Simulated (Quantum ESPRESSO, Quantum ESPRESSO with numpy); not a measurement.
# Carriers in GeCl2 (invented, CdI2 type), part 7 of 7

How do electrons and holes move in GeCl2 (invented, CdI2 type)? Find the band edges, their curvature and the transport coefficients against doping.

Quantum ESPRESSO 7.5; DFT PBEsol, scalar-relativistic, plane waves, GBRV ultrasoft pseudopotentials.

So far. Step 6 (Bands along a path): On this path the gap is indirect, 2.34 eV, with the valence top at H and the conduction bottom at A. The least direct gap is 2.72 eV. Step 9 (Curvature at the band edges): The refined gap is 2.342 eV, within a few meV of the value on the ground-state mesh.

## (10) Transport from the interpolated bands

The bands are interpolated by star functions and summed on a fine mesh. With rigid bands and one relaxation time τ, the Seebeck coefficient is free of τ and the conductivities scale with it.

This step: DFT PBEsol, scalar-relativistic, plane waves, GBRV ultrasoft pseudopotentials (Quantum ESPRESSO with numpy post-processing).

This step gave:

| Item | Value |
| --- | --- |
| hole density-of-states mass at 300 K | 2.48 m_e, all valleys |
| electron density-of-states mass at 300 K | 0.725 m_e, all valleys; rough where light |
| gap used | 2.342 eV |

Rigid bands, constant relaxation time; rows that the mesh does not resolve are left out; y agrees with x. Transport, by row, the first 40 of 48 rows:

```
T (K)  doping (cm^-3, + holes)  mu - E_VBM (eV)  S x (uV/K)  S z (uV/K)  sigma/tau x (1/(Ω m s))  sigma/tau z (1/(Ω m s))  kappa_e/tau x (W/(m K s))  kappa_e/tau z (W/(m K s))  S² sigma/tau x (W/(m K² s))  S² sigma/tau z (W/(m K² s))  R_H, B along z (cm³/C)  Lorenz number (1e-8 V²/K²)  conductivity mass (m_e)  minority/majority carriers  mean S with tau ~ 1/DOS (uV/K)
  300                 -1.00e21            2.761       -16.6        -8.8                  5.48e19                  9.16e17                    3.91e14                    6.97e12                      1.51e10                     70600000                -0.00609                        2.38                    0.764                    4.10e-48                            -6.9
  300                 -3.00e20             2.53       -56.8        -7.5                  2.05e19                  8.21e17                    1.35e14                    5.34e12                      6.62e10                     46700000                 -0.0207                         2.2                    0.606                    1.00e-43                           -42.9
  300                 -1.00e20            2.437      -108.2       -64.8                  7.31e18                  5.59e17                    4.79e13                    2.78e12                      8.55e10                       2.35e9                 -0.0624                        2.17                    0.557                    1.10e-41                           -61.5
  300                 -3.00e19            2.375      -181.4        -150                  2.27e18                  2.18e17                    1.42e13                    9.90e11                      7.46e10                       4.90e9                  -0.208                        2.06                    0.534                    4.10e-40                          -125.8
  300                 -1.00e19            2.336      -264.9      -237.2                  7.64e17                  7.81e16                    4.61e12                    3.41e11                      5.36e10                       4.40e9                  -0.625                        1.98                    0.526                    5.50e-39                          -205.4
  300                 -3.00e18            2.301      -364.4        -338                  2.30e17                  2.40e16                    1.37e12                    1.03e11                      3.06e10                       2.75e9                   -2.08                        1.95                    0.524                    7.10e-38                          -302.8
  300                 -1.00e18            2.272      -457.8      -431.9                  7.68e16                  8.08e15                    4.53e11                    3.44e10                      1.61e10                       1.51e9                   -6.26                        1.94                    0.523                    6.60e-37                          -395.6
  300                 -1.00e17            2.212      -655.7      -629.9                  7.69e15                  8.10e14                    4.53e10                     3.44e9                       3.30e9                       3.21e8                   -62.6                        1.94                    0.522                    6.80e-35                          -593.1
  300                  1.00e17            0.178       835.4       805.5                  2.08e15                  1.28e15                    1.70e10                     7.27e9                       1.45e9                       8.32e8                    40.6                        2.53                     1.55                    6.80e-35                           744.6
  300                  1.00e18           0.1184       637.2       607.1                  2.08e16                  1.28e16                    1.70e11                    7.27e10                       8.44e9                       4.72e9                    4.06                        2.53                     1.55                    6.80e-37                           546.3
  300                  3.00e18           0.0898       542.8       512.7                  6.24e16                  3.84e16                    5.12e11                    2.18e11                      1.84e10                      1.01e10                    1.35                        2.54                     1.55                    7.50e-38                           451.9
  300                  1.00e19           0.0581       440.3       409.9                  2.08e17                  1.27e17                    1.71e12                    7.27e11                      4.02e10                      2.14e10                   0.402                        2.55                     1.56                    6.60e-39                           349.1
  300                  3.00e19           0.0282       348.9       317.7                  6.20e17                  3.78e17                    5.17e12                    2.18e12                      7.55e10                      3.81e10                   0.131                        2.58                     1.57                    6.90e-40                             257
  300                  1.00e20          -0.0081       256.5       222.3                  2.04e18                  1.21e18                    1.76e13                    7.23e12                      1.34e11                      5.97e10                  0.0364                        2.67                      1.6                    5.10e-41                           161.5
  300                  3.00e20          -0.0486       190.7       149.3                  5.95e18                  3.24e18                    5.39e13                    2.09e13                      2.16e11                      7.23e10                 0.00966                        2.84                     1.68                    3.50e-42                            85.3
  300                  1.00e21          -0.1042       153.9         101                  1.86e19                  8.03e18                    1.58e14                    5.55e13                      4.40e11                      8.19e10                 0.00124                        2.74                     1.87                    1.20e-43                            21.2
  600                 -1.00e21            2.756       -33.7       -30.1                  5.34e19                  9.57e17                    7.06e14                    1.87e13                      6.05e10                       8.68e8                -0.00609                        2.21                    0.784                    3.50e-24                           -14.6
  600                 -3.00e20             2.52       -99.9       -36.9                  1.98e19                  7.34e17                    2.27e14                    7.68e12                      1.98e11                       9.99e8                 -0.0208                        1.91                    0.628                    1.10e-21                           -75.2
  600                 -1.00e20             2.41      -175.8      -113.4                  7.00e18                  4.12e17                    7.73e13                    3.05e12                      2.16e11                       5.30e9                 -0.0625                        1.82                    0.587                    2.80e-20                          -128.7
  600                 -3.00e19            2.327      -268.9      -211.4                  2.15e18                  1.52e17                    2.34e13                    9.87e11                      1.56e11                       6.77e9                  -0.209                        1.79                     0.57                    4.70e-19                          -211.7
  600                 -1.00e19            2.263      -359.9      -304.3                  7.22e17                  5.36e16                    7.83e12                    3.37e11                      9.36e10                       4.97e9                  -0.626                        1.78                    0.564                    4.80e-18                          -299.7
  600                 -3.00e18            2.199      -462.3      -407.4                  2.17e17                  1.64e16                    2.35e12                    1.02e11                      4.64e10                       2.73e9                   -2.09                        1.77                    0.562                    5.50e-17                            -401
  600                 -1.00e18            2.141      -556.6      -501.9                  7.25e16                  5.51e15                    7.83e11                    3.40e10                      2.25e10                       1.39e9                   -6.26                        1.77                    0.562                    5.00e-16                          -494.9
  600                 -1.00e17            2.022      -754.8      -700.2                  7.25e15                  5.52e14                    7.83e10                     3.41e9                       4.13e9                       2.71e8                   -62.6                        1.77                    0.562                    5.10e-14                            -693
  600                  1.00e17           0.4392        1005         942                  1.74e15                  7.12e14                    2.13e10                     6.62e9                       1.76e9                       6.32e8                    10.4                        1.95                     2.01                    5.10e-14                           870.2
  600                  1.00e18           0.3202       806.4       743.6                  1.74e16                  7.12e15                    2.13e11                    6.62e10                      1.13e10                       3.94e9                    1.04                        1.95                     2.01                    5.10e-16                           671.8
  600                  3.00e18           0.2633       711.8         649                  5.24e16                  2.14e16                    6.39e11                    1.98e11                      2.65e10                       8.99e9                   0.345                        1.95                     2.01                    5.60e-17                           577.3
  600                  1.00e19           0.2009       608.3       545.6                  1.74e17                  7.10e16                    2.13e12                    6.60e11                      6.45e10                      2.11e10                   0.102                        1.95                     2.01                    5.10e-18                           473.8
  600                  3.00e19           0.1437       514.4       451.7                  5.22e17                  2.12e17                    6.34e12                    1.97e12                      1.38e11                      4.32e10                  0.0329                        1.94                     2.02                    5.60e-19                           380.1
  600                  1.00e20           0.0801       413.2       350.7                  1.73e18                  6.90e17                    2.07e13                    6.41e12                      2.96e11                      8.49e10                  0.0087                        1.92                     2.03                    4.90e-20                           279.4
  600                  3.00e20           0.0196       324.8       263.2                  5.13e18                  1.95e18                    5.87e13                    1.81e13                      5.41e11                      1.35e11                 0.00189                        1.85                     2.08                    5.10e-21                           193.1
  600                  1.00e21          -0.0529       235.9       178.1                  1.65e19                  5.55e18                    1.67e14                    5.01e13                      9.17e11                      1.76e11                -2.20e-4                        1.66                      2.2                    3.70e-22                           115.2
  900                 -1.00e21            2.746       -52.3         -88                  5.13e19                  1.09e18                    9.52e14                    4.61e13                      1.41e11                       8.43e9                -0.00607                        2.09                    0.816                    5.40e-16                           -23.2
  900                 -3.00e20            2.501      -131.4       -73.6                  1.89e19                  6.43e17                    2.92e14                    1.14e13                      3.26e11                       3.48e9                 -0.0209                        1.72                     0.66                    4.20e-14                          -101.3
  900                 -1.00e20            2.369      -216.5      -152.3                  6.65e18                  3.15e17                    9.76e13                    3.73e12                      3.11e11                       7.31e9                 -0.0627                        1.62                    0.621                    6.90e-13                          -173.7
  900                 -3.00e19            2.259      -315.6        -252                  2.03e18                  1.10e17                    2.94e13                    1.12e12                      2.03e11                       7.00e9                  -0.209                         1.6                    0.607                    9.50e-12                          -266.3
  900                 -1.00e19            2.169      -408.8      -345.6                  6.82e17                  3.84e16                    9.82e12                    3.76e11                      1.14e11                       4.59e9                  -0.628                        1.59                    0.603                    9.10e-11                          -357.4
  900                 -3.00e18            2.074        -512        -449                  2.05e17                  1.17e16                    2.95e12                    1.13e11                      5.37e10                       2.36e9                   -2.09                        1.58                    0.601                     1.00e-9                          -459.8
  900                 -1.00e18            1.988      -606.5      -543.5                  6.84e16                  3.92e15                    9.83e11                    3.76e10                      2.52e10                       1.16e9                   -6.28                        1.58                    0.601                     9.40e-9                          -554.1
  900                 -1.00e17            1.809      -804.9      -741.9                  6.84e15                  3.93e14                    9.84e10                     3.76e9                       4.43e9                       2.16e8                   -62.8                        1.58                    0.601                     9.40e-7                          -752.4
```

Mean of the diagonal. Seebeck coefficient against p-type doping:

```
p-type doping (cm^-3)  300 K (μV/K)  600 K (μV/K)  900 K (μV/K)
               1.0e17           825           984          1039
               1.0e18           627           786           841
               3.0e18           533           691           746
               1.0e19           430           587           642
               3.0e19           338           494           548
               1.0e20           245           392           445
               3.0e20           177           304           352
               1.0e21           136           217           252
```

The density of states has structure finer than the step of the table below, so its rows give means over 0.2 eV, whole bins alone (the curve runs from -1.5 to 3.84 eV). Peaks (eV: height): -0.18: 8.30, 3.56: 2.62.

Table of density of states by energy, zero at the valence-band maximum; means over each step:

energy (eV), density of states (states/eV/cell) and a bar:
```
     -1.2       0.00 
     -1.0       0.02 
     -0.8       0.19 #
     -0.6       1.49 #########
     -0.4       2.92 #################
     -0.2       5.15 ##############################
      0.0       0.24 #
      0.2       0.00 
      0.4       0.00 
      0.6       0.00 
      0.8       0.00 
      1.0       0.00 
      1.2       0.00 
      1.4       0.00 
      1.6       0.00 
      1.8       0.00 
      2.0       0.00 
      2.2       0.00 
      2.4       0.09 #
      2.6       0.23 #
      2.8       0.29 ##
      3.0       0.46 ###
      3.2       1.00 ######
      3.4       1.87 ###########
      3.6       2.18 #############
```

Settings: bands on 18×18×8 points, 1514 star functions (5 a point), sums on 90×90×50; no shift of the gap.

The thermal density-of-states mass of electrons, 0.72 mₑ, agrees with 0.68 mₑ from the curvature and the valley count.

## (11) Outcome

```yaml
gap: 2.342 eV, indirect
valence_band_maximum: H
conduction_band_minimum: A
electron_masses_m: 0.345, 0.345, 2.62
hole_masses_m: 1.22, 1.22, 1.63
hole_valleys: 2
seebeck_coefficient_at_300_k_n_type_1e19_cm_minus3_x_y_z: -265, -265, -237 µV/K
seebeck_coefficient_at_300_k_p_type_1e19_cm_minus3_x_y_z: 440, 440, 410 µV/K
```

**Reading.** GeCl2 (invented, CdI2 type) has an indirect gap of 2.34 eV at this level, from H to A, with conductivity masses of 0.49 mₑ (from the curvature) for electrons and 1.3 mₑ for holes. The conduction valley is strongly anisotropic: its heaviest mass is 7.6 times its lightest. At 1e20 cm⁻³ and 300 K the power factor over τ is larger for holes, by a factor of 1.9; equal relaxation times are assumed, which favours heavy bands. Between 1e17 and 1e18 cm⁻³ the Seebeck coefficient of holes falls by 198 µV/K, the (k/e) ln 10 = 198 µV/K a decade of a non-degenerate gas. At 300 K and 1e18 cm⁻³ the holes give a Lorenz number of 2.53e-8 V²/K², against 1.86e-8 for one parabolic band: non-parabolic or further bands raise it, and so does an edge that the interpolation resolves poorly, so the value is rough. Semilocal functionals usually give gaps that are too small, and light masses that are too light along with them. Spin–orbit coupling is left out, which can shift and split bands of the heavier elements. The structure was built on a prototype and is not known to exist; its stability against other structures was not tested. If the crystal is layered, the relaxed spacing and all that follows from it lack the dispersion forces that bind the layers.

Measured cost of this study's runs, whether or not they are used above (Quantum ESPRESSO's pw.x, PBEsol, GeCl2, 3 atoms, cutoff 45 Ry), all on 4 MPI ranks of Arm Neoverse V2, shared host:

| run | k-mesh | dense mesh | runs | wall time |
| --- | --- | --- | --- | --- |
| SCF | 6×6×4 | – | 1 | 4.7 s |
| cell relaxation | 9×9×4 | – | 1 | 1.7 min |
| SCF | 9×9×4 | – | 1 | 10 s |
| states at fixed density | 18×18×8 | 18×18×8 | 1 | 42 s |
| bands at fixed density | – | – | 4 | 3.6 to 24 s each |

Each time is that of one step. Some steps read the files of earlier runs, which need not all be listed here.

[Launcher and loader lines and one remark on files are left out of these logs.]

[Logs are printed without paths, hosts, clocks, repeated set-up lines and the standing remarks that a program may print on its own settings, such as how far it seeks lower states.]

[Hosts, paths, dates, database ids (printed as entryN), source tags and the programs' standing remarks are cut or masked in the printed files.]
